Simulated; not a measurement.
# Transmission past a defect: Ge wire along [110], 2 atoms a period, H-terminated, divacancy of Ge and Ge

Wanted: the relaxed defect and the transmission past it, beside the channels of the perfect wire.

Method: DFT PBE, plane waves, PAW; relaxation of a wire's period, in the first sound run; inputs show where later runs differ.

**1. The starting structure**

The cell holds 6 atoms: 4 H and 2 Ge. Its edges and angles: a = 10.041 Å, b = 9.347 Å, c = 4.073 Å, α = 90.0°, β = 90.0°, γ = 90.0°. Vacuum lies along a and b. The structure's axis is c.

**2. The relaxed wire**

Band widths follow the bond lengths, so the wire is relaxed first. The atoms and the third cell vector are free; the box across stays fixed as vacuum. A Fermi-Dirac smearing is set since the result may be a metal. The pressure printed is a third of the stress's trace over the whole box, vacuum included; only the stress along the axis is relaxed.

input.yaml reads:

```yaml
crystal:
  lattice:
    - [10.041, 0.0, 0.0]
    - [0.0, 9.347, 0.0]
    - [0.0, 0.0, 4.0729350596]
  atoms:
    - { symbol: H, position: [0.338611692, 0.363753076, 0.0] }
    - { symbol: Ge, position: [0.428310569, 0.500025106, 0.0] }
    - { symbol: Ge, position: [0.571722579, 0.500025106, 0.5] }
    - { symbol: H, position: [0.661421456, 0.363753076, 0.5] }
    - { symbol: H, position: [0.661421456, 0.636297136, 0.5] }
    - { symbol: H, position: [0.338611692, 0.636297136, 0.0] }
kpoints:
  mp_grid: { grid: [1, 1, 20] }
scf:
  occupations: { method: fermi_dirac, width: 0.05 }
hamiltonian:
  xc: pbe
relax:
  cell: { fix: [a, b, alpha, beta, gamma] }
  max_steps: 60
```

Launch:

```bash
dft run input.yaml --threads 4 --pin off --max-ram 16384MiB --backend cpu --events-out ev --progress --plain --runs-dir out
```

Numbers of over 12 decimals in the logs are rounded to 6 here.

The program printed:

```text
Engine: dft, aarch64-unknown-linux-gnu
Pseudopotentials: kind: paw
Pseudopotential: H, paw, valence charge 1, recommended cutoff 420 eV (normal), H.paw
Pseudopotential: Ge, paw, valence charge 14, recommended cutoff 420 eV (normal), Ge.paw
Functional definition: PBE
  parameter kappa = 0.804
  parameter beta = 0.066725
  exchange = pbe_x(kappa = kappa, mu = beta*pi^2/3)
  correlation = pbe_c(beta = beta)
Crystal: 6 atoms, lattice volume = 382.258 Å³
Basis set: ecut = 420 eV, 7451 PW (Γ), exchange–correlation on 144×128×60 points (8 copies of the dense FFT grid, shifted against one another)
Bands: 22, of which v1, the nominal top of the filled ones, is band 16 counted from 1 (15 counted from 0)
Symmetry: 8 space group operations
Space group: Pmma (ITA 51), of the structure as read, at distance tolerance 7.3e-5 Å
k-points: 11 of 20
Non-local potential: H, projectors of the file, l = 0: 2, l = 1: 1
Non-local potential: Ge, projectors of the file, l = 0: 2, l = 1: 2, l = 2: 3, l = 3: 1
PAW form: soft (Blöchl's): semilocal exchange-correlation on the pseudo side does not see the compensation charge
PAW one-centre angular grid: H, 110 points (default); XC on 64 Gauss nodes
PAW one-centre angular grid: Ge, 590 points (default); XC on 64 Gauss nodes
Initial density: superposition of atomic densities (neutral atoms: chi_scale 0, normalization atom), corrected by the library's trained network
Initial wavefunctions: pseudopotential atomic-orbital guess
Functional: x = pbe(κ = 0.804, μ = 0.219515), c = pbe(β = 0.066725)
SCF iter   1: F=—  HF=-8652.686973 eV  |F-HF|=—  |Δ(HF+E_count)|=         —  Δρ=6.57e-4  dr2=4.92e-3  ethr=1.77e-3  ⟨swp⟩=6.7  Hψ=1311  notcnv=0
preconditioner: auto → Resta (q_TF=auto, 1.804 Å⁻¹)  ε∞=1.5  [insulator: Δε(μ)=2.764 eV  Ē_g=9.305 eV  σ=0.050 eV  W_gap=1.00  n_scr=38 (ndim 8)  ℏωp=6.6 eV  f_vac=0.723  D(μ)=0.00/eV (n_scr^D=0)  ε∞_Penn≈1.5  vacuum switching on, ρ_ref=6.3e-3 e/Å³]
SCF iter   2: F=—  HF=-8652.688535 eV  |F-HF|=—  |Δ(HF+E_count)|=   1.56e-3  Δρ=4.01e-4  dr2=1.28e-3  ethr=1.54e-5  ⟨swp⟩=3.0  Hψ=556  notcnv=0  defer=13
SCF iter   3: F=—  HF=-8652.690681 eV  |F-HF|=—  |Δ(HF+E_count)|=   2.15e-3  Δρ=2.43e-4  dr2=1.87e-4  ethr=4.01e-6  ⟨swp⟩=2.0  Hψ=446  notcnv=0  defer=13
SCF iter   4: F=—  HF=-8652.690573 eV  |F-HF|=—  |Δ(HF+E_count)|=   1.08e-4  Δρ=6.47e-5  dr2=9.41e-6  ethr=5.85e-7  ⟨swp⟩=2.0  Hψ=428  notcnv=0  defer=13
SCF iter   5: F=—  HF=-8652.690650 eV  |F-HF|=—  |Δ(HF+E_count)|=   7.73e-5  Δρ=1.75e-5  dr2=5.77e-7  ethr=2.94e-8  ⟨swp⟩=2.0  Hψ=419  notcnv=0  defer=15
SCF iter   6: F=-8652.690650 eV  HF=-8652.690650 eV  |F-HF|=7.84e-10  |Δ(HF+E_count)|=   2.87e-7  Δρ=2.64e-6  dr2=3.50e-8  ethr=3.13e-10  ⟨swp⟩=4.5  Hψ=820  notcnv=0
SCF 1 converged in 6 iterations: F = -8652.690650 eV  dr2 = 3.50e-8
  greatest PAW one-centre occupation: 0.998 electrons in one spin orbital (limit 2), on the Ge atom at site 2 (counted from 0), in its partial waves of l = 2
relax step   1: F+E_penalty+E_count = -8652.69064989 eV  Δ(F+E_penalty+E_count) = +0.000e0 eV  max|allowed force component| = 4.926e-1 eV/Å  Δτ_max = 0.0000 Å  P = -0.478 GPa  Ω = 382.258 Å³  fix = [a, b, alpha, beta, gamma]  reactions: a -0.573, b -0.483 GPa  (6 SCF iters, dr2 threshold 1.00e-7 eV, accepted)
Crystal: 6 atoms, lattice volume = 385.569 Å³
Basis set: ecut = 420 eV, 7511 PW (Γ), exchange–correlation on 144×128×60 points (8 copies of the dense FFT grid, shifted against one another)
Initial density: handed on by an earlier stage of this run
Initial wavefunctions: those handed on with the density
iter 1 solved again at ethr=1.26e-4 eV; its pass at ethr=3.10e-3 eV (dr2=4.04e-2 eV) is discarded
SCF iter   1: F=—  HF=-8652.726544 eV  |F-HF|=—  |Δ(HF+E_count)|=         —  Δρ=4.58e-3  dr2=4.26e-2  ethr=1.26e-4  ⟨swp⟩=1.1  Hψ=1285  notcnv=0
preconditioner: auto → Resta (q_TF=auto, 1.802 Å⁻¹)  ε∞=1.5  [insulator: Δε(μ)=2.961 eV  Ē_g=9.554 eV  σ=0.050 eV  W_gap=1.00  n_scr=38 (ndim 8)  ℏωp=6.6 eV  f_vac=0.729  D(μ)=0.00/eV (n_scr^D=0)  ε∞_Penn≈1.5  vacuum switching on, ρ_ref=6.6e-3 e/Å³]
SCF iter   2: F=—  HF=-8652.720513 eV  |F-HF|=—  |Δ(HF+E_count)|=   6.03e-3  Δρ=2.15e-3  dr2=8.20e-3  ethr=1.26e-4  ⟨swp⟩=2.1  Hψ=321  notcnv=0
SCF iter   3: F=—  HF=-8652.720129 eV  |F-HF|=—  |Δ(HF+E_count)|=   3.84e-4  Δρ=3.21e-4  dr2=2.77e-4  ethr=2.56e-5  ⟨swp⟩=2.0  Hψ=323  notcnv=0
SCF iter   4: F=—  HF=-8652.720105 eV  |F-HF|=—  |Δ(HF+E_count)|=   2.43e-5  Δρ=7.33e-5  dr2=2.17e-5  ethr=8.64e-7  ⟨swp⟩=2.0  Hψ=418  notcnv=0
SCF iter   5: F=—  HF=-8652.720103 eV  |F-HF|=—  |Δ(HF+E_count)|=   1.74e-6  Δρ=1.85e-5  dr2=1.01e-6  ethr=6.79e-8  ⟨swp⟩=2.0  Hψ=417  notcnv=0
SCF iter   6: F=-8652.720103 eV  HF=-8652.720103 eV  |F-HF|=8.08e-8  |Δ(HF+E_count)|=   2.98e-9  Δρ=5.18e-6  dr2=6.81e-8  ethr=1.87e-9  ⟨swp⟩=4.3  Hψ=766  notcnv=0
SCF 2 converged in 6 iterations: F = -8652.720103 eV  dr2 = 6.81e-8
relax step   2: F+E_penalty+E_count = -8652.72010287 eV  Δ(F+E_penalty+E_count) = -2.945e-2 eV  max|allowed force component| = 4.183e-1 eV/Å  Δτ_max = 0.0792 Å  P = +0.074 GPa  Ω = 385.569 Å³  energy of the carried Pulay correction = -4.689e-4 eV  fix = [a, b, alpha, beta, gamma]  reactions: a +0.231, b -0.038 GPa  (6 SCF iters, dr2 threshold 6.00e-7 eV, accepted)
Crystal: 6 atoms, lattice volume = 383.048 Å³
iter 1 solved again at ethr=3.05e-5 eV; its pass at ethr=3.10e-3 eV (dr2=9.77e-3 eV) is discarded
SCF iter   1: F=—  HF=-8652.735145 eV  |F-HF|=—  |Δ(HF+E_count)|=         —  Δρ=2.20e-3  dr2=9.75e-3  ethr=3.05e-5  ⟨swp⟩=1.2  Hψ=1321  notcnv=0
preconditioner: auto → Resta (q_TF=auto, 1.804 Å⁻¹)  ε∞=1.5  [insulator: Δε(μ)=2.898 eV  Ē_g=9.462 eV  σ=0.050 eV  W_gap=1.00  n_scr=38 (ndim 8)  ℏωp=6.6 eV  f_vac=0.720  D(μ)=0.00/eV (n_scr^D=0)  ε∞_Penn≈1.5  vacuum switching on, ρ_ref=6.5e-3 e/Å³]
SCF iter   2: F=—  HF=-8652.733744 eV  |F-HF|=—  |Δ(HF+E_count)|=   1.40e-3  Δρ=9.96e-4  dr2=1.79e-3  ethr=3.05e-5  ⟨swp⟩=1.5  Hψ=248  notcnv=0
SCF iter   3: F=—  HF=-8652.733640 eV  |F-HF|=—  |Δ(HF+E_count)|=   1.04e-4  Δρ=1.80e-4  dr2=8.89e-5  ethr=5.61e-6  ⟨swp⟩=2.3  Hψ=300  notcnv=0
SCF iter   4: F=—  HF=-8652.733705 eV  |F-HF|=—  |Δ(HF+E_count)|=   6.52e-5  Δρ=3.30e-5  dr2=3.98e-6  ethr=2.78e-7  ⟨swp⟩=2.0  Hψ=418  notcnv=0
SCF iter   5: F=-8652.733704 eV  HF=-8652.733704 eV  |F-HF|=1.43e-7  |Δ(HF+E_count)|=   1.22e-6  Δρ=9.18e-6  dr2=3.68e-7  ethr=1.87e-9  ⟨swp⟩=4.5  Hψ=821  notcnv=0
SCF 3 converged in 5 iterations: F = -8652.733704 eV  dr2 = 3.68e-7
relax step   3: F+E_penalty+E_count = -8652.73370424 eV  Δ(F+E_penalty+E_count) = -1.360e-2 eV  max|allowed force component| = 2.639e-2 eV/Å  Δτ_max = 0.0359 Å  P = -0.050 GPa  Ω = 383.048 Å³  energy of the carried Pulay correction = -1.122e-4 eV  fix = [a, b, alpha, beta, gamma]  reactions: a -0.063, b +0.004 GPa  (5 SCF iters, dr2 threshold 6.00e-7 eV, accepted)
[...]
relax step   4: F+E_penalty+E_count = -8652.73448688 eV  Δ(F+E_penalty+E_count) = -7.826e-4 eV  max|allowed force component| = 9.409e-3 eV/Å  Δτ_max = 0.0083 Å  P = -0.026 GPa  Ω = 382.266 Å³  energy of the carried Pulay correction = -1.127e-6 eV  fix = [a, b, alpha, beta, gamma]  reactions: a -0.017, b -0.009 GPa  (5 SCF iters, dr2 threshold 4.35e-8 eV, accepted)
[...]
relax step   5: F+E_penalty+E_count = -8652.73475692 eV  Δ(F+E_penalty+E_count) = -2.700e-4 eV  max|allowed force component| = 1.918e-3 eV/Å  Δτ_max = 0.0012 Å  P = +0.000 GPa  Ω = 381.424 Å³  energy of the carried Pulay correction = +1.188e-4 eV  fix = [a, b, alpha, beta, gamma]  reactions: a -0.005, b +0.007 GPa  (5 SCF iters, dr2 threshold 6.88e-9 eV, accepted)
Initial wavefunctions: pseudopotential atomic-orbital guess (no wavefunctions were taken with the density)
iter 1 solved again at ethr=1.76e-7 eV; its pass at ethr=3.10e-3 eV (dr2=5.64e-5 eV) is discarded
SCF iter   1: F=—  HF=-8652.734588 eV  |F-HF|=—  |Δ(HF+E_count)|=         —  Δρ=2.36e-6  dr2=4.51e-9  ethr=1.76e-7  ⟨swp⟩=3.3  Hψ=1888  notcnv=0
eigensolver tolerance schedule: the retry pair's looser diagonalisation over-reported the residual by 12521.31 of it (diagonalisation noise at 2.48 of the residual, at the tolerance the schedule requests for it); recorded, not acted on — ethr = c·dr2/N_el stays at c = 1.0e-1
preconditioner: auto → Resta (q_TF=auto, 1.805 Å⁻¹)  ε∞=1.5  [insulator: Δε(μ)=2.931 eV  Ē_g=9.480 eV  σ=0.050 eV  W_gap=1.00  n_scr=38 (ndim 8)  ℏωp=6.6 eV  f_vac=0.723  D(μ)=0.00/eV (n_scr^D=0)  ε∞_Penn≈1.5  vacuum switching on, ρ_ref=6.5e-3 e/Å³]
SCF iter   2: F=—  HF=-8652.734668 eV  |F-HF|=—  |Δ(HF+E_count)|=   8.01e-5  Δρ=1.09e-6  dr2=7.60e-10  ethr=1.41e-11  ⟨swp⟩=3.0  Hψ=550  notcnv=0
SCF iter   3: F=—  HF=-8652.734668 eV  |F-HF|=—  |Δ(HF+E_count)|=   3.12e-9  Δρ=4.91e-7  dr2=2.19e-10  ethr=2.38e-12  ⟨swp⟩=2.0  Hψ=418  notcnv=0
SCF iter   4: F=-8652.734668 eV  HF=-8652.734668 eV  |F-HF|=2.55e-11  |Δ(HF+E_count)|=  7.86e-10  Δρ=1.30e-7  dr2=2.13e-11  ethr=1.00e-12  ⟨swp⟩=3.0  Hψ=810  notcnv=0
SCF 6 converged in 4 iterations: F = -8652.734668 eV  dr2 = 2.13e-11
relax step   6: F+E_penalty+E_count = -8652.73466822 eV  Δ(F+E_penalty+E_count) = +8.869e-5 eV  max|allowed force component| = 1.896e-3 eV/Å  Δτ_max = 0.0000 Å  P = +0.001 GPa  Ω = 381.424 Å³  fix = [a, b, alpha, beta, gamma]  reactions: a -0.004, b +0.006 GPa  stress off target by 3.80e-4 GPa on what of the cell is left free  SCF on the basis re-selected at this cell (its energy is not comparable with the rows above)  (4 SCF iters)
basis re-selected at this cell: Δ(F+E_penalty+E_count) = +8.869e-5 eV, ΔP = +0.000 GPa vs the last step (what re-selecting the basis moved, of the pressure what is left beyond the Pulay correction that the steps carried, after the strain that the cell walked since its last selection, with what the two solves' SCF thresholds leave and, on support functions, any second-order correction that the steps lacked; it is no m [...]
SCF converged after 4 iterations
Free energy (F): -8652.734668 eV
Harris-Foulkes:  -8652.734668 eV  (|F-HF|=2.55e-11)
Internal energy: -8652.734668 eV  (E = F + TS)
E sigma→0 (E₀):  -8652.734668 eV
Fermi energy:    -2.495436 eV
--- Per-component energies (eV) ---
  E_band       = -636.381824
  E_kinetic    = 274.157426
  E_local      = -10617.213811  (includes V_loc(G=0)·N_el)
  E_nonlocal   = 846.145402
  E_hartree    = 4833.541922
  E_xc         = -184.904064
  E_vxc        = -172.640638  (∫ρ·V_xc dr)
  E_paw        = -4044.803875  (= ΣΔE_a)
  E_vpaw       = -633.909677  (= ΣTr[D̂ρ^β])
  E_aug_tail   = -0.004480  (compensation charges beyond the density's cutoff)
  E_ewald      = 240.346812
  E_smearing   = -0.000000  (= −TS)
  E_closure    = 0.000000  (closes the sum)
  Σ components = -8652.734668   (vs F -8652.734668, Δ=0.00e0)
--- Forces (eV/Å), atoms counted from 1 ---
  atom   1  H      0.00050449     0.00028982     0.00000000
  atom   2  Ge    -0.00189639     0.00000000    -0.00000000
  atom   3  Ge     0.00189639     0.00000000    -0.00000000
  atom   4  H     -0.00050449     0.00028982    -0.00000000
  atom   5  H     -0.00050449    -0.00028982    -0.00000000
  atom   6  H      0.00050449    -0.00028982     0.00000000
  max |Σ_I F_I| component: 3.25e-19 eV/Å
--- Stress (GPa, compression-positive) ---
       -0.004042      -0.000000      -0.000000
       -0.000000       0.005859      -0.000000
       -0.000000      -0.000000       0.000380
  P = ⅓ Tr σ = 0.0007 GPa (0.007 kbar)
--- Relaxed structure (5 steps of the walk, 5 accepted, 1 SCFs on fresh bases) ---
  F+E_penalty+E_count = -8652.73466822 eV   max|allowed force component| = 1.896e-3 eV/Å   (the final SCF, on the basis selected at the relaxed cell)
  cell:  # Å, volume = 381.4236 Å³
    - [10.041, 0.0, 0.0]
    - [0.0, 9.347, 0.0]
    - [0.0, 0.0, 4.064043]
  atoms:
    - { symbol: H, position: [0.341536, 0.367022, 0.0] }
    - { symbol: Ge, position: [0.432856, 0.500025106, 0.0] }
    - { symbol: Ge, position: [0.567177, 0.500025106, 0.500000] }
    - { symbol: H, position: [0.658497, 0.367022, 0.500000] }
    - { symbol: H, position: [0.658497, 0.633028, 0.500000] }
    - { symbol: H, position: [0.341536, 0.633028, 0.0] }
```

Run time: 7.3 s. Hardware: 4 threads of Arm Neoverse V1, shared host; peak memory 0.65 GiB.

The steps of the relaxation:

```tsv
step	energy less that of the first step (eV)	largest force component (eV/Å)	pressure (GPa)	volume (Å³)
1	0.0000	0.4926	-0.48	382.26
2	-0.0295	0.4183	0.07	385.57
3	-0.0431	0.0264	-0.05	383.05
4	-0.0438	0.0094	-0.03	382.27
5	-0.0441	0.0019	0.00	381.42
6*	-0.0440	0.0019	0.00	381.42
```

Relaxation steps marked * repeat the geometry before them on a plane-wave basis chosen anew for their cell, so energy and pressure can jump there.

The run keeps the 8 symmetry operations that it works with, so distortions that break them were not tested.

```tsv
cell as run	before	after	change
c (Å)	4.073	4.064	-0.2 %
```

The atoms that moved most (Å, along periodic axes as changes of fractional coordinates times the final cell, across vacuum about the mean position):

```tsv
atom	dx	dy	dz	length
Ge2	0.046	0.000	0.000	0.046
Ge3	-0.046	0.000	0.000	0.046
H4	-0.029	0.031	0.000	0.042
H5	-0.029	-0.031	0.000	0.042
H1	0.029	0.031	0.000	0.042
H6	0.029	-0.031	0.000	0.042
```

Final coordinates:

```xyz
6
Lattice="10.0410 0.0000 0.0000 0.0000 9.3470 0.0000 0.0000 0.0000 4.0640" Properties=species:S:1:pos:R:3
H     3.4294    3.4306    0.0000
Ge    4.3463    4.6737    0.0000
Ge    5.6950    4.6737    2.0320
H     6.6120    3.4306    2.0320
H     6.6120    5.9169    2.0320
H     3.4294    5.9169    0.0000
```

This step gave:

| Item | Value |
| --- | --- |
| cell length along the wire | 4.064 Å |

The cell's length comes to 4.064 Å with spin left out.

**3. The perfect wire**

This step: DFT PBE, plane waves, PAW; channels and complex bands of a perfect wire.

At the relaxed period the Bloch states of the perfect wire are found at each energy: those that move forward count the open channels, and those that decay describe how a disturbance dies away inside the wire itself. An energy step of 0.035 eV is under the 0.039 eV that the program asks for its thermal average at 300 K.

input.yaml reads:

```yaml
crystal:
  lattice:
    - [10.041, 0.0, 0.0]
    - [0.0, 9.347, 0.0]
    - [0.0, 0.0, 4.0640434452]
  atoms:
    - { symbol: H, position: [0.341535919, 0.367022258, 0.0] }
    - { symbol: Ge, position: [0.432855664, 0.500025106, 0.0] }
    - { symbol: Ge, position: [0.567177484, 0.500025106, 0.5] }
    - { symbol: H, position: [0.658497229, 0.367022258, 0.5] }
    - { symbol: H, position: [0.658497229, 0.633027954, 0.5] }
    - { symbol: H, position: [0.341535919, 0.633027954, 0.0] }
kpoints:
  mp_grid: { grid: [1, 1, 20] }
scf:
  occupations: { method: fermi_dirac, width: 0.05 }
hamiltonian:
  xc: pbe
output:
  transmission:
    e_range: [-1.26, 1.26]
    de: 0.035
    kmesh: [1, 1]
    reduced_basis: true
    leads: [[0, 0]]
basis:
  ecutwfc: "350 eV"
```

The program printed:

```text
Warning: basis.ecutwfc = 350 eV is below the records' recommended 420 eV, and the density's cutoff is lower with it unless basis.ecutrho_ratio is high enough to keep the records' density cutoff: compare with a run at a higher cutoff
[...]
Crystal: 6 atoms, lattice volume = 381.424 Å³
Basis set: ecut = 350 eV, 5659 PW (Γ)
Bands: 22, of which v1, the nominal top of the filled ones, is band 16 counted from 1 (15 counted from 0)
Symmetry: 8 space group operations
[...]
k-points: 11 of 20
[...]
SCF iter   1: F=—  HF=-8652.686568 eV  |F-HF|=—  |Δ(HF+E_count)|=         —  Δρ=7.43e-4  dr2=3.53e-3  ethr=1.77e-3  ⟨swp⟩=6.6  Hψ=1268  notcnv=0
[...]
SCF iter   7: F=-8652.689769 eV  HF=-8652.689769 eV  |F-HF|=2.10e-8  |Δ(HF+E_count)|=   2.77e-8  Δρ=2.74e-6  dr2=1.16e-8  ethr=3.13e-10  ⟨swp⟩=7.7  Hψ=805  notcnv=0
SCF 1 converged in 7 iterations: F = -8652.689769 eV  dr2 = 1.16e-8
[...]
transmission: 5 of 30 steps passed
transmission: 10 of 30 steps passed
[...]
transmission: 30 of 30 steps passed
Second SCF, for the conductance: iteration 1, dr2 1.608e-8 eV
Second SCF, for the conductance: iteration 2, dr2 1.847e-9 eV
transmission: 5 of 30 steps passed
transmission: 10 of 30 steps passed
[...]
transmission: 30 of 30 steps passed
SCF converged after 7 iterations
Free energy (F): -8652.689769 eV
[...]
Internal energy: -8652.689769 eV  (E = F + TS)
E sigma→0 (E₀):  -8652.689769 eV
Fermi energy:    -2.494358 eV
[...]
--- Band table (eV; the first three rows and the last of 11) ---
  k-point 0: bands = [... 12 lower, -7.4287, -6.1605, -5.3954, -3.9614, -1.0300, 0.5501, 1.1088, 1.3246, ... 2 higher]
  k-point 1: bands = [... 12 lower, -7.4175, -6.1627, -5.4019, -4.1203, -0.8170, 0.5550, 1.1206, 1.3469, ... 2 higher]
  k-point 2: bands = [... 12 lower, -7.3843, -6.1696, -5.4221, -4.4914, -0.2896, 0.5624, 1.1547, 1.3977, ... 2 higher]
  k-point 10: bands = [... 12 lower, -6.6051, -6.6051, -6.0927, -6.0927, 0.6983, 0.6983, 1.5616, 1.5616, ... 2 higher]
--- Transmission ---
  basis      : 683 plane waves across, 5 finite elements along
  points     : 1, standing for a mesh of 1 x 1
  filling    : by a second SCF (2 iterations) under fermi_dirac of width 0.025852 eV on a mesh of 1 x 1 x 51, whose Fermi level is -2.493879 eV
  energies   : 73 from -1.260000 to 1.260000 eV about the Fermi level, 0.035000 eV apart; the leads are filled to 0.000000 eV, and channels, transmission and decay are at 0.000000 eV
  crystal 0  : H4Ge2, at the sites [0, 0], period 4.0640 Å: whole cells are its period
    offset         : up to 0.0000 Å between an atom of the period and one for which it stands
    channels       : 0.000000e0 a spin
    conductance    : none, crystal 0 has no channel at the energies, or these end too early or step too widely for 300 K: set another output.transmission.e_range or a lower de, or, where they end at an eighth of basis.ecutwfc, a higher one
    slowest decay  : 0.1462 /Å at (0.0000, 0.0000)
```

The job ended after 81 s (4 threads; peak memory 0.72 GiB; 4.3 min of CPU time).

Reading the cycles: dr2 is the Hartree energy of the density residual (eV), the measure of convergence; HF is the Harris–Foulkes estimate of the energy, which meets the free energy F at convergence.

This step gave:

```yaml
channels_at_the_energy_nearest_the_fermi_level_one_spin: 0
slowest_decay_in_the_lead_at_the_energy_nearest_the_fermi_level: 0.1462 Å⁻¹
band_gap: 2.931 eV
```

The open channels of the lead, one spin stays at 0 for energy from -1.26 to 1.26 eV.

The slowest values at each energy, most degenerate partners merged, listed up to 1.5 1/Å. Im kz of the slowest decaying states against energy, zero at the Fermi level:

```tsv
energy (eV)	decay 1 (Å⁻¹)	decay 2 (Å⁻¹)	decay 3 (Å⁻¹)	decay 4 (Å⁻¹)
-1.190	0.0917	0.596	0.744	1.10
-1.085	0.105	0.594	0.744	1.09
-1.015	0.112	0.594	0.743	1.08
-0.910	0.121	0.592	0.742	1.07
-0.805	0.128	0.589	0.741	1.05
-0.700	0.133	0.586	0.740	1.04
-0.595	0.138	0.583	0.738	1.03
-0.490	0.141	0.579	0.735	1.01
-0.385	0.144	0.575	0.733	0.998
-0.315	0.145	0.572	0.731	0.989
-0.210	0.146	0.567	0.728	0.975
-0.105	0.147	0.562	0.724	0.960
0.000	0.146	0.556	0.721	0.945
0.105	0.145	0.550	0.717	0.930
0.210	0.143	0.544	0.713	0.915
0.315	0.141	0.537	0.708	0.900
0.385	0.139	0.532	0.705	0.889
0.490	0.135	0.525	0.700	0.873
0.595	0.130	0.517	0.695	0.857
0.700	0.125	0.508	0.690	0.840
0.805	0.118	0.500	0.684	0.823
0.910	0.110	0.490	0.678	0.806
1.015	0.101	0.480	0.672	0.788
1.085	0.0941	0.474	0.668	0.776
1.190	0.0813	0.463	0.661	0.757
```

By hand: a barrier of this wire, of length L, would pass T ∝ exp(−2κL) at this energy; with κ = 0.146 Å⁻¹ one decade takes ln 10 / (2κ) = 7.87 Å.

At the computed energy nearest the Fermi level there are 0 channels a spin; the gap is 2.93 eV.

(Continued in part 2 of 3.)

[Logs are printed without paths, hosts, clocks, repeated set-up lines and the standing remarks that a program may print on its own settings, such as how far it seeks lower states.]

[Hosts, paths, dates, database ids (printed as entryN), source tags and the programs' standing remarks are cut or masked in the printed files.]
